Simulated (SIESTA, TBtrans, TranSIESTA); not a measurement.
# Green-function transport: 1,3-propanediamine between two Pd chains (relaxed at zero bias, lead layers held), part 4 of 6

Aim: the current through 1,3-propanediamine between two Pd chains (relaxed at zero bias, lead layers held) as the bias grows, with the potential solved under bias. The current runs along the third cell vector; the first and last atoms are layers of the leads.

SIESTA 5.4.2, TranSIESTA 5.4.2 and TBtrans 5.4.2; PBE, numerical atomic orbitals (DZP), PseudoDojo norm-conserving files converted to PSML; Green functions with half-infinite leads (the session's first sound run).

So far, transmission at the Fermi level: step 5 (transmission at zero bias) 0.0168. Also open channels of the lead: step 5 4.00.

In doubt: a PseudoDojo file used here is known to give poor structures and forces, which bears on pressures, cells, forces and phonons.

## (7) Transmission and current under bias, bias 0.1 V

This step: PBE, numerical atomic orbitals (DZP), PseudoDojo norm-conserving files converted to PSML; open system by non-equilibrium Green functions (TBtrans 5.4.2).

The transmission is formed anew from the Hamiltonian under bias, and the current is its integral weighted by the difference of the leads' Fermi functions.

The input, TBT.fdf:

```
TS.Voltage 0.1 eV
%block TBT.k
  1 0 0 0.0
  0 1 0 0.0
  0 0 1 0.0
%endblock TBT.k
%block TBT.Contour.line
  from -2.0125 eV to 2.0125 eV
  delta 0.025 eV
  method mid-rule
%endblock TBT.Contour.line
TBT.T.Bulk true
TBT.DOS.Gf true
TBT.T.Eig 3
TBT.Elecs.Eta 0.0001 eV
TBT.DOS.A true
TBT.Current.Orb true
%include DEV.fdf
```

Started as:

```bash
OMP_NUM_THREADS=1 mpirun -n 4 tbtrans TBT.fdf > main.tbt0.1.out
```

Output:

```text
[set-up: chosen lines alone; mixer, timer, moment and ruler lines and repeats of a warning are left out throughout]
                           *  WELCOME TO TBtrans  *
reinit: Reading from file TBT.fdf
reinit: System Label: DEV
tbt: Number of transport k-points = 1
tbt: Electronic temperature (reference)             =  300.0000 K
tbt: Voltage                                        =    0.1000 Volts
tbt:           >> Electrodes <<
tbt: >> Left
tbt:   Chemical shift                               =    0.050000 eV
tbt:   Electronic temperature                       =  300.000000 K
tbt:   Electrode self-energy imaginary Eta          =  0.1000E-03 eV
tbt: >> Right
tbt:   Chemical shift                               =   -0.050000 eV
tbt:   Electronic temperature                       =  300.000000 K
tbt:   Electrode self-energy imaginary Eta          =  0.1000E-03 eV
ts:              >> TBtrans contour <<
 Left principal cell is perfect!
 Right principal cell is perfect!
Region (19): [A]-device
  [ 4 -- 22 ]
  [ 1 -- 3 ]
  [ 4 -- 5 ]
  [ 23 -- 25 ]
  [ 21 -- 22 ]
Region (4): [TRI] device region
tbt: [memory] sum of electrode and sparse: 1.721 MB
tbt: Estimated file size of DEV.TBT.nc: 15.472 MB
[...]
Currents (ensure entire Fermi function window):
Left -> Right, V [V] / I [A]: 0.100000     V / 0.704171E-07 A
Left -> Right, V [V] / P [W]: 0.100000     V / -.364689E-08 W
```

Elapsed: 1.7 s, on 4 MPI ranks of Arm Neoverse V2, shared host; peak memory 0.23 GiB.

This step gave:

| Item | Value |
| --- | --- |
| transmission at the Fermi level | 0.01735 |
| current | 1.41e-7 A, both spins |

One spin; bias 0.1 V. Table of transmission by energy, zero at the mean Fermi level:

energy (eV), transmission and a bar:
```
   -2.000     0.0004 
   -1.800     0.0010 
   -1.600     0.0027 #
   -1.400     0.0074 ###
   -1.200     0.0146 #####
   -1.000     0.0182 ######
   -0.800     0.0129 #####
   -0.600     0.0248 #########
   -0.475     0.0832 ##############################
   -0.400     0.0746 ###########################
   -0.200     0.0357 #############
    0.000     0.0173 ######
    0.200     0.0169 ######
    0.400     0.0109 ####
    0.600     0.0099 ###
    0.800     0.0097 ###
    1.000     0.0098 ###
    1.200     0.0100 ###
    1.400     0.0101 ###
    1.600     0.0097 ###
    1.800     0.0086 ###
    2.000     0.0068 ##
```

The current is 0.141 μA for both spins, so I/V is 0.0182 G0. TBtrans prints one spin, half of that. By hand: Landauer's sum over the window from -0.05 to 0.05 eV: T at five even points is 0.0183, 0.0176, 0.0173, 0.0174, 0.0179, Simpson's rule gives a mean of 0.0176, and I ≈ 77.48 µS × 0.0176 × 0.1 V = 0.136 μA, with sharp Fermi edges.

## (8) Self-consistent junction under bias, bias 0.2 V

This step: PBE, numerical atomic orbitals (DZP), PseudoDojo norm-conserving files converted to PSML; open system by non-equilibrium Green functions (TranSIESTA 5.4.2).

The bias moves on to 0.2 V from the last converged density.

The input, DEV.fdf:

```
SystemLabel DEV
NumberOfAtoms 25
NumberOfSpecies 4
%block ChemicalSpeciesLabel
  1 46 Pd
  2 1 H
  3 7 N
  4 6 C
%endblock ChemicalSpeciesLabel
LatticeConstant 1.0 Ang
%block LatticeVectors
  9.489744 0.000000 0.000000
  0.000000 9.000000 0.000000
  0.000000 0.000000 31.192155
%endblock LatticeVectors
AtomicCoordinatesFormat Ang
%block AtomicCoordinatesAndAtomicSpecies
  4.744872 4.500000 1.250000 1
  4.744872 4.500000 3.750000 1
  4.744872 4.500000 6.250000 1
  4.229834 4.500004 8.679723 1
  5.024231 4.500004 11.080985 1
  3.384459 3.670233 12.943600 2
  3.384474 5.329700 12.943623 2
  4.002088 4.500051 13.011178 3
  5.420268 3.606669 14.289773 2
  5.420267 5.393339 14.289772 2
  4.750263 4.499975 14.303785 4
  3.210962 3.602804 15.596076 2
  3.210960 5.397176 15.596080 2
  3.883457 4.499998 15.596086 4
  4.750288 4.499986 16.888378 4
  5.420273 5.393333 16.902380 2
  5.420265 3.606660 16.902382 2
  4.002075 4.500027 18.181023 3
  3.384516 5.329714 18.248592 2
  3.384491 3.670266 18.248568 2
  5.024215 4.499994 20.111179 1
  4.229855 4.499999 22.512425 1
  4.744872 4.500000 24.942155 1
  4.744872 4.500000 27.442155 1
  4.744872 4.500000 29.942155 1
%endblock AtomicCoordinatesAndAtomicSpecies
XC.Functional GGA
XC.Authors PBE
PAO.BasisSize DZP
PAO.EnergyShift 0.01 Ry
PAO.SplitNorm 0.15
Mesh.Cutoff 300 Ry
ElectronicTemperature 300 K
Spin non-polarized
MaxSCFIterations 120
SCF.MustConverge true
SCF.DM.Tolerance 0.002
SCF.H.Tolerance 0.03 eV
TS.SCF.DM.Tolerance 0.0001
TS.SCF.H.Tolerance 3.675e-04 Ry
SCF.Mixer.Method Pulay
SCF.Mixer.Weight 0.1
SCF.Mixer.History 4
WriteMullikenPop 1
%block kgrid.MonkhorstPack
  1 0 0 0.0
  0 1 0 0.0
  0 0 5 0.0
%endblock kgrid.MonkhorstPack
%block TS.Elecs
  Left
  Right
%endblock TS.Elecs
%block TS.Elec.Left
  HS ELEC.TSHS
  DM-init bulk
  chemical-potential Left
  semi-inf-direction -A3
  electrode-position 1
  bulk true
  Eta 0.0001 eV
  Out-of-core true
  tbt.Out-of-core false
%endblock TS.Elec.Left
%block TS.Elec.Right
  HS ELEC.TSHS
  DM-init bulk
  chemical-potential Right
  semi-inf-direction +A3
  electrode-position end -1
  bulk true
  Eta 0.0001 eV
  Out-of-core true
  tbt.Out-of-core false
%endblock TS.Elec.Right
%block TS.ChemPots
  Left
  Right
%endblock TS.ChemPots
%block TS.ChemPot.Left
  mu V/2
  contour.eq
    begin
      C-Left
      T-Left
    end
%endblock TS.ChemPot.Left
%block TS.Contour.C-Left
  part circle
  from -110.0 eV + V/2 to -10 kT + V/2
  points 40
  method g-legendre
%endblock TS.Contour.C-Left
%block TS.Contour.T-Left
  part tail
  from prev to inf
  points 10
  method g-fermi
%endblock TS.Contour.T-Left
%block TS.ChemPot.Right
  mu -V/2
  contour.eq
    begin
      C-Right
      T-Right
    end
%endblock TS.ChemPot.Right
%block TS.Contour.C-Right
  part circle
  from -110.0 eV - V/2 to -10 kT - V/2
  points 40
  method g-legendre
%endblock TS.Contour.C-Right
%block TS.Contour.T-Right
  part tail
  from prev to inf
  points 10
  method g-fermi
%endblock TS.Contour.T-Right
TS.Elecs.Neglect.Principal true
TS.Contours.Eq.Pole 2.5 eV
%block TS.Contours.nEq
  neq
%endblock TS.Contours.nEq
%block TS.Contour.nEq.neq
  part line
  from -|V|/2 - 5 kT to |V|/2 + 5 kT
  delta 0.02 eV
  method mid-rule
%endblock TS.Contour.nEq.neq
SaveElectrostaticPotential true
DM.UseSaveDM true
SolutionMethod transiesta
TS.Voltage 0.2 eV
TS.SCF.dQ.Converge false
TS.Contours.nEq.Eta 0.005 eV
```

Started as:

```bash
OMP_NUM_THREADS=1 mpirun -n 4 siesta DEV.fdf > main.scf0.2.out
```

Output:

```text
[...]
initatomlists: Number of atoms, orbitals, and projectors:     25   305   270
siesta: k-grid: Number of k-points = 3
ts: Voltage                                         =    0.2000 Volts
Attempting to read DM, EDM from TSDE file... Succeeded...
InitMesh: MESH = 100 x 96 x 360 = 3456000
[...]
iscf     Eharris(eV)        E_KS(eV)     FreeEng(eV)     dDmax    Ef(eV) dHmax(eV)
[...]
ts-scf:    9   -45701.504426   -45701.504920   -45701.504920  0.000145 -4.803965  0.005091
ts-q:   103.573    53.486     0.393    53.486     0.392 -0.156E+00
[...]
ts-q:   103.573    53.486     0.393    53.486     0.392 -0.156E+00
ts-scf:   12   -45701.504703   -45701.503973   -45701.503973  0.000038 -4.803965  0.001609
[...]
SCF Convergence by DM+H criterion
max |DM_out - DM_in|         :     0.0000382932
max |H_out - H_in|      (eV) :     0.0016085885
     Q(TS) - Q(dev)          :    -0.1562563284
SCF cycle converged after 12 iterations
Total charge                  [Q]  :    211.84374
Excess charge                [dQ]  : -1.56256E-01
siesta:         Total =  -38040.532481
siesta:         Fermi =      -4.803965
dhscf: Vacuum level (max, mean) =    0.092155   -0.717235 eV
Job completed
```

Wall time 17 s (4 MPI ranks); peak memory 1.2 GiB.

Electrostatic, mean over the points within 1.5 Å of the atoms' projections. Table of potential energy less that at 0 V, bias 0.2 V by z:

```csv
z (Å),"potential energy less that at 0 V, bias 0.2 V (eV)"
0,0.100
1,0.0992
2,0.0984
3,0.0977
4,0.0973
5,0.0972
6,0.0981
7,0.0986
8,0.0994
9,0.0985
10,0.0948
11,0.0876
12,0.0726
13,0.0521
14,0.0314
15,0.0120
16,-0.00720
17,-0.0262
18,-0.0464
19,-0.0667
20,-0.0834
21,-0.0912
22,-0.0954
23,-0.0970
24,-0.0971
25,-0.0973
26,-0.0968
27,-0.0971
28,-0.0978
29,-0.0986
30,-0.0995
31,-0.100
```

The open region is not held to a fixed charge; it ends 0.16 electron under neutrality, which is much: levels can be shifted.

## (9) Transmission and current under bias, bias 0.2 V

This step: PBE, numerical atomic orbitals (DZP), PseudoDojo norm-conserving files converted to PSML; open system by non-equilibrium Green functions (TBtrans 5.4.2).

TBT.fdf, as its differences from that of step 7:

```diff
@@ -1,2 +1,2 @@
-TS.Voltage 0.1 eV
+TS.Voltage 0.2 eV
 %block TBT.k
```

Started as:

```bash
OMP_NUM_THREADS=1 mpirun -n 4 tbtrans TBT.fdf > main.tbt0.2.out
```

Output:

```text
[set-up: chosen lines alone; mixer, timer, moment and ruler lines and repeats of a warning are left out throughout]
                           *  WELCOME TO TBtrans  *
reinit: Reading from file TBT.fdf
reinit: System Label: DEV
tbt: Number of transport k-points = 1
tbt: Electronic temperature (reference)             =  300.0000 K
tbt: Voltage                                        =    0.2000 Volts
tbt:           >> Electrodes <<
tbt: >> Left
tbt:   Chemical shift                               =    0.100000 eV
tbt:   Electronic temperature                       =  300.000000 K
[...]
tbt:   Electronic temperature                       =  300.000000 K
tbt:   Electrode self-energy imaginary Eta          =  0.1000E-03 eV
ts:              >> TBtrans contour <<
 Left principal cell is perfect!
 Right principal cell is perfect!
Region (19): [A]-device
  [ 4 -- 22 ]
  [ 1 -- 3 ]
  [ 4 -- 5 ]
  [ 23 -- 25 ]
  [ 21 -- 22 ]
Region (4): [TRI] device region
tbt: [memory] sum of electrode and sparse: 1.721 MB
tbt: Estimated file size of DEV.TBT.nc: 15.472 MB
[...]
Currents (ensure entire Fermi function window):
Left -> Right, V [V] / I [A]: 0.200000     V / 0.154346E-06 A
Left -> Right, V [V] / P [W]: 0.200000     V / -.169409E-07 W
```

The job ended after 1.7 s (4 MPI ranks; peak memory 0.23 GiB).

One spin; bias 0.2 V. Transmission against energy, zero at the mean Fermi level:

```csv
energy (eV),transmission
-2.000,4.5e-4
-1.900,6.6e-4
-1.800,0.00102
-1.700,0.00164
-1.600,0.00272
-1.500,0.00449
-1.400,0.00716
-1.300,0.0105
-1.200,0.0140
-1.100,0.0165
-1.000,0.0155
-0.900,0.0150
-0.800,0.0134
-0.700,0.0134
-0.600,0.0354
-0.500,0.0300
-0.425,0.0828
-0.400,0.0796
-0.300,0.0433
-0.200,0.0394
-0.100,0.0232
0.000,0.0194
0.100,0.0163
0.200,0.0156
0.300,0.0130
0.400,0.0112
0.500,0.0103
0.600,0.00992
0.700,0.00974
0.800,0.00969
0.900,0.00974
1.000,0.00983
1.100,0.00993
1.200,0.0100
1.300,0.0101
1.400,0.0100
1.500,0.00990
1.600,0.00963
1.700,0.00919
1.800,0.00857
1.900,0.00776
2.000,0.00678
```

The current is 0.309 μA for both spins, so I/V is 0.0199 G0. TBtrans prints one spin, half of that.

## (10) Self-consistent junction under bias, bias 0.4 V

This step: PBE, numerical atomic orbitals (DZP), PseudoDojo norm-conserving files converted to PSML; open system by non-equilibrium Green functions (TranSIESTA 5.4.2).

The bias moves on to 0.4 V from the last converged density.

DEV.fdf, as its differences from that of step 8:

```diff
@@ -150,3 +150,3 @@
 SolutionMethod transiesta
-TS.Voltage 0.2 eV
+TS.Voltage 0.4 eV
 TS.SCF.dQ.Converge false
```

Started as:

```bash
OMP_NUM_THREADS=1 mpirun -n 4 siesta DEV.fdf > main.scf0.4.out
```

Output:

```text
[...]
initatomlists: Number of atoms, orbitals, and projectors:     25   305   270
siesta: k-grid: Number of k-points = 3
ts: Voltage                                         =    0.4000 Volts
Attempting to read DM, EDM from TSDE file... Succeeded...
InitMesh: MESH = 100 x 96 x 360 = 3456000
[...]
iscf     Eharris(eV)        E_KS(eV)     FreeEng(eV)     dDmax    Ef(eV) dHmax(eV)
[...]
ts-scf:   11   -45701.452407   -45701.479978   -45701.479978  0.001002 -4.803965  0.042977
ts-q:   103.573    53.486     0.394    53.486     0.391 -0.156E+00
[...]
ts-q:   103.573    53.486     0.394    53.486     0.391 -0.156E+00
ts-scf:   14   -45701.496535   -45701.496186   -45701.496186  0.000071 -4.803965  0.002415
[...]
SCF Convergence by DM+H criterion
max |DM_out - DM_in|         :     0.0000705283
max |H_out - H_in|      (eV) :     0.0024149373
     Q(TS) - Q(dev)          :    -0.1561058780
SCF cycle converged after 14 iterations
Total charge                  [Q]  :    211.84389
Excess charge                [dQ]  : -1.56106E-01
siesta:         Total =  -38040.524695
siesta:         Fermi =      -4.803965
dhscf: Vacuum level (max, mean) =    0.192154   -0.717285 eV
Job completed
```

It took 20 s on 4 MPI ranks; peak memory 1.3 GiB.

Electrostatic, mean over the points within 1.5 Å of the atoms' projections. The potential energy less that at 0 V, bias 0.4 V by z:

z (Å), potential energy less that at 0 V, bias 0.4 V (eV) and a bar from the least value:
```
        0      0.200 ##############################
        1      0.198 ##############################
        2      0.197 ##############################
        3      0.195 ##############################
        4      0.194 ##############################
        5      0.194 ##############################
        6      0.195 ##############################
        7      0.196 ##############################
        8      0.197 ##############################
        9      0.194 ##############################
       10      0.187 #############################
       11      0.172 ############################
       12      0.143 ##########################
       13      0.102 #######################
       14      0.061 ####################
       15      0.022 #################
       16     -0.016 ##############
       17     -0.054 ###########
       18     -0.094 ########
       19     -0.134 #####
       20     -0.168 ##
       21     -0.183 #
       22     -0.191 #
       23     -0.194 
       24     -0.194 
       25     -0.195 
       26     -0.194 #
       27     -0.194 
       28     -0.195 
       29     -0.197 
       30     -0.199 
       31     -0.201
```

The open region is not held to a fixed charge; it ends 0.16 electron under neutrality, which is much: levels can be shifted.

## (11) Transmission and current under bias, bias 0.4 V

This step: PBE, numerical atomic orbitals (DZP), PseudoDojo norm-conserving files converted to PSML; open system by non-equilibrium Green functions (TBtrans 5.4.2).

TBT.fdf, as its differences from that of step 9:

```diff
@@ -1,2 +1,2 @@
-TS.Voltage 0.2 eV
+TS.Voltage 0.4 eV
 %block TBT.k
```

Started as:

```bash
OMP_NUM_THREADS=1 mpirun -n 4 tbtrans TBT.fdf > main.tbt0.4.out
```

Output:

```text
[set-up: chosen lines alone; mixer, timer, moment and ruler lines and repeats of a warning are left out throughout]
                           *  WELCOME TO TBtrans  *
reinit: Reading from file TBT.fdf
reinit: System Label: DEV
tbt: Number of transport k-points = 1
tbt: Electronic temperature (reference)             =  300.0000 K
tbt: Voltage                                        =    0.4000 Volts
tbt:           >> Electrodes <<
tbt: >> Left
tbt:   Chemical shift                               =    0.200000 eV
tbt:   Electronic temperature                       =  300.000000 K
[...]
tbt:   Electronic temperature                       =  300.000000 K
tbt:   Electrode self-energy imaginary Eta          =  0.1000E-03 eV
ts:              >> TBtrans contour <<
 Left principal cell is perfect!
 Right principal cell is perfect!
Region (19): [A]-device
  [ 4 -- 22 ]
  [ 1 -- 3 ]
  [ 4 -- 5 ]
  [ 23 -- 25 ]
  [ 21 -- 22 ]
Region (4): [TRI] device region
tbt: [memory] sum of electrode and sparse: 1.721 MB
tbt: Estimated file size of DEV.TBT.nc: 15.472 MB
[...]
Currents (ensure entire Fermi function window):
Left -> Right, V [V] / I [A]: 0.400000     V / 0.377072E-06 A
Left -> Right, V [V] / P [W]: 0.400000     V / -.916692E-07 W
```

Wall time 1.7 s (4 MPI ranks); peak memory 0.23 GiB.

One spin; bias 0.4 V. Table of transmission by energy, zero at the mean Fermi level:

```csv
energy (eV),transmission
-2.000,4.8e-4
-1.900,7.0e-4
-1.800,0.00107
-1.700,0.00168
-1.600,0.00269
-1.500,0.00424
-1.400,0.00638
-1.300,0.00899
-1.200,0.0117
-1.100,0.0123
-1.000,0.0132
-0.900,0.0137
-0.800,0.0150
-0.725,0.0356
-0.700,0.0355
-0.600,0.0287
-0.500,0.0336
-0.400,0.0236
-0.325,0.0459
-0.300,0.0423
-0.200,0.0310
-0.125,0.0373
-0.100,0.0367
0.000,0.0216
0.100,0.0153
0.200,0.0135
0.300,0.0142
0.400,0.0123
0.500,0.0108
0.600,0.0102
0.700,0.00992
0.800,0.00981
0.900,0.00981
1.000,0.00986
1.100,0.00994
1.200,0.01000
1.300,0.0100
1.400,0.00996
1.500,0.00980
1.600,0.00950
1.700,0.00905
1.800,0.00842
1.900,0.00761
2.000,0.00663
```

The current is 0.754 μA for both spins, so I/V is 0.0243 G0. TBtrans prints one spin, half of that.

## (12) The open system under bias, bias 0.7 V

This step: PBE, numerical atomic orbitals (DZP), PseudoDojo norm-conserving files converted to PSML; open system by non-equilibrium Green functions (TranSIESTA 5.4.2).

The bias moves on to 0.7 V from the last converged density.

DEV.fdf, as its differences from that of step 10:

```diff
@@ -150,3 +150,3 @@
 SolutionMethod transiesta
-TS.Voltage 0.4 eV
+TS.Voltage 0.7 eV
 TS.SCF.dQ.Converge false
```

Started as:

```bash
OMP_NUM_THREADS=1 mpirun -n 4 siesta DEV.fdf > main.scf0.7.out
```

Output:

```text
[...]
initatomlists: Number of atoms, orbitals, and projectors:     25   305   270
siesta: k-grid: Number of k-points = 3
ts: Voltage                                         =    0.7000 Volts
Attempting to read DM, EDM from TSDE file... Succeeded...
InitMesh: MESH = 100 x 96 x 360 = 3456000
[...]
iscf     Eharris(eV)        E_KS(eV)     FreeEng(eV)     dDmax    Ef(eV) dHmax(eV)
[...]
ts-scf:   18   -45701.483032   -45701.482879   -45701.482879  0.000134 -4.803965  0.002859
ts-q:   103.573    53.486     0.394    53.486     0.391 -0.156E+00
[...]
ts-q:   103.573    53.486     0.394    53.486     0.391 -0.156E+00
ts-scf:   21   -45701.482699   -45701.482892   -45701.482892  0.000090 -4.803965  0.000290
[...]
SCF Convergence by DM+H criterion
max |DM_out - DM_in|         :     0.0000903551
max |H_out - H_in|      (eV) :     0.0002900403
     Q(TS) - Q(dev)          :    -0.1562734230
SCF cycle converged after 21 iterations
Total charge                  [Q]  :    211.84373
Excess charge                [dQ]  : -1.56273E-01
siesta:         Total =  -38040.511401
siesta:         Fermi =      -4.803965
dhscf: Vacuum level (max, mean) =    0.342149   -0.717350 eV
Job completed
```

Run time: 27 s. Hardware: 4 MPI ranks; peak memory 1.3 GiB.

Electrostatic, mean over the points within 1.5 Å of the atoms' projections. The potential energy less that at 0 V, bias 0.7 V by z:

```csv
z (Å),"potential energy less that at 0 V, bias 0.7 V (eV)"
0,0.350
1,0.347
2,0.344
3,0.341
4,0.339
5,0.338
6,0.340
7,0.341
8,0.342
9,0.336
10,0.326
11,0.297
12,0.248
13,0.178
14,0.106
15,0.0391
16,-0.0278
17,-0.0938
18,-0.164
19,-0.235
20,-0.295
21,-0.322
22,-0.336
23,-0.341
24,-0.340
25,-0.341
26,-0.339
27,-0.340
28,-0.342
29,-0.345
30,-0.348
31,-0.351
```

The open region is not held to a fixed charge; it ends 0.16 electron under neutrality, which is much: levels can be shifted.

## (13) The series together

The series side by side:

```csv
bias (V),excess charge of the open region (e)
0.1,-0.156
0.2,-0.156
0.4,-0.156
0.7,-0.156
```

The runs together. Table of potential energy less that at 0 V by z:

```csv
z (Å),0.1 (eV),0.2 (eV),0.4 (eV),0.7 (eV)
0,0.0500,0.100,0.200,0.350
2,0.0493,0.0984,0.197,0.344
4,0.0489,0.0973,0.194,0.339
6,0.0495,0.0981,0.195,0.340
8,0.0505,0.0994,0.197,0.342
10,0.0483,0.0948,0.187,0.326
12,0.0373,0.0726,0.143,0.248
14,0.0163,0.0314,0.0610,0.106
16,-0.00310,-0.00720,-0.0158,-0.0278
18,-0.0228,-0.0464,-0.0937,-0.164
20,-0.0412,-0.0834,-0.168,-0.295
22,-0.0472,-0.0954,-0.191,-0.336
24,-0.0482,-0.0971,-0.194,-0.340
26,-0.0483,-0.0968,-0.194,-0.339
28,-0.0489,-0.0978,-0.195,-0.342
30,-0.0497,-0.0995,-0.199,-0.348
```

(Part 4 of 6 ends here.)

[Logs are printed without paths, hosts, clocks, repeated set-up lines and the standing remarks that a program may print on its own settings, such as how far it seeks lower states.]

[Hosts, paths, dates, database ids (printed as entryN), source tags and the programs' standing remarks are cut or masked in the printed files.]

[The hand estimate by Mott's formula is printed only where it lies within 25 % of the full integral.]
